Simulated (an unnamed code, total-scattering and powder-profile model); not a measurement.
# Reading a pair distribution function

The sample is crystalline AlCr. Simulated PDF in the usual small-box form: Gaussian pair peaks weighted by bi bj/⟨b⟩² (atomic numbers for X-rays), the baseline −4πρ₀r, resolution damping and a Fourier cut at Qmax. Settings: X-ray weights (bi = Z), Uiso Cr 0.0087, Al 0.0133 Å², Qmax 27 Å⁻¹, Qdamp 0.06 Å⁻¹, Qbroad 0 Å⁻¹, δ₂ 1 Å², r up to 20.0 Å.

r (Å), G (Å⁻²) and a bar:
```
     0.90      -0.85 #########
     1.10      -1.04 #########
     1.20      -1.13 #########
     1.40      -1.31 ########
     1.50      -1.41 ########
     1.70      -1.59 ########
     1.80      -1.69 #######
     2.00      -1.88 #######
     2.20      -2.02 #######
     2.30      -1.78 #######
     2.50       3.91 ##################
     2.60       9.46 #############################
     2.80       5.24 #####################
     3.00      -2.23 ######
     3.10      -2.81 #####
     3.30      -3.03 #####
     3.40      -2.98 #####
     3.60      -1.26 ########
     3.70       0.18 ###########
     3.90      -1.07 #########
     4.10      -3.47 ####
     4.20      -3.56 ####
     4.40       0.77 ############
     4.50       6.43 #######################
     4.70       7.14 #########################
     4.80       1.30 #############
     5.00      -3.70 ###
     5.20      -0.14 ##########
     5.30       1.87 ##############
     5.50      -1.91 #######
     5.60      -3.55 ####
     5.80       1.04 #############
     6.00       4.62 ####################
     6.10       0.63 ############
     6.30      -4.02 ###
     6.40      -3.53 ####
     6.60      -3.18 #####
     6.70      -3.31 ####
     6.90       4.56 ####################
     7.10       9.75 ##############################
     7.20       3.50 ##################
     7.40      -3.99 ###
     7.50      -3.96 ###
     7.70      -3.87 ###
     7.90       2.63 ################
     8.00       4.43 ####################
     8.20      -0.96 #########
     8.30      -1.33 ########
     8.50      -1.20 ########
     8.60      -2.07 #######
     8.80      -0.74 #########
     9.00      -2.02 #######
     9.10      -1.43 ########
     9.30       0.72 ############
     9.40       2.77 ################
     9.60       9.50 #############################
     9.70       5.61 ######################
     9.90      -5.46 
    10.10      -3.87 ###
    10.20       0.14 ###########
    10.40       1.02 #############
    10.50      -2.00 #######
    10.70      -3.46 ####
    10.90       0.73 ############
    11.00       1.75 ##############
    11.20      -0.89 #########
    11.30      -0.88 #########
    11.50       3.53 ##################
    11.60       5.44 #####################
    11.80       0.97 #############
```

Q: Which pairs make the first peaks, at what distances and how many?

| maximum (Å) | G (Å⁻²) | heaviest pairs near it |
| --- | --- | --- |
| 2.66 | 10.9 | Cr–Al 2.647 Å, 6 per Cr on average; Cr–Cr 2.676 Å, 6 per Cr on average; Al–Al 2.676 Å, 6 per Al on average |
| 3.76 | 0.5 | Cr–Al 3.764 Å, 6 per Cr on average |

Weights bi bj/⟨b⟩² an atom pair: Cr–Cr 1.68, Cr–Al 0.91, Al–Al 0.49.

Below the shortest distance G follows −4πρ₀r with ρ₀ = 0.0750 Å⁻³, a slope of -0.943 Å⁻³. The cut at Qmax adds ripples of period 2π/Qmax = 0.23 Å.

The structure:

Space group R-3m (no. 166), a = 2.6761 Å, c = 12.8940 Å.

| site | atom | x | y | z |
| --- | --- | --- | --- | --- |
| 3a | Cr | 0 | 0 | 0 |
| 3b | Al | 2/3 | 1/3 | 5/6 |

The structure is made up (other elements in a known structure type) and was relaxed with DFT (PBE) in that symmetry; it need not be stable.

Measured cost: 12 s on 4 threads of Arm Neoverse V2, shared host (unnamed code, cell relaxation, PBE, spin-polarised, AlCr, 2 atoms, k-mesh 11×11×11, cutoff 420 eV).

[Logs are printed without paths, hosts, clocks, repeated set-up lines and the standing remarks that a program may print on its own settings, such as how far it seeks lower states.]

[A formula made up here can match a known compound.]
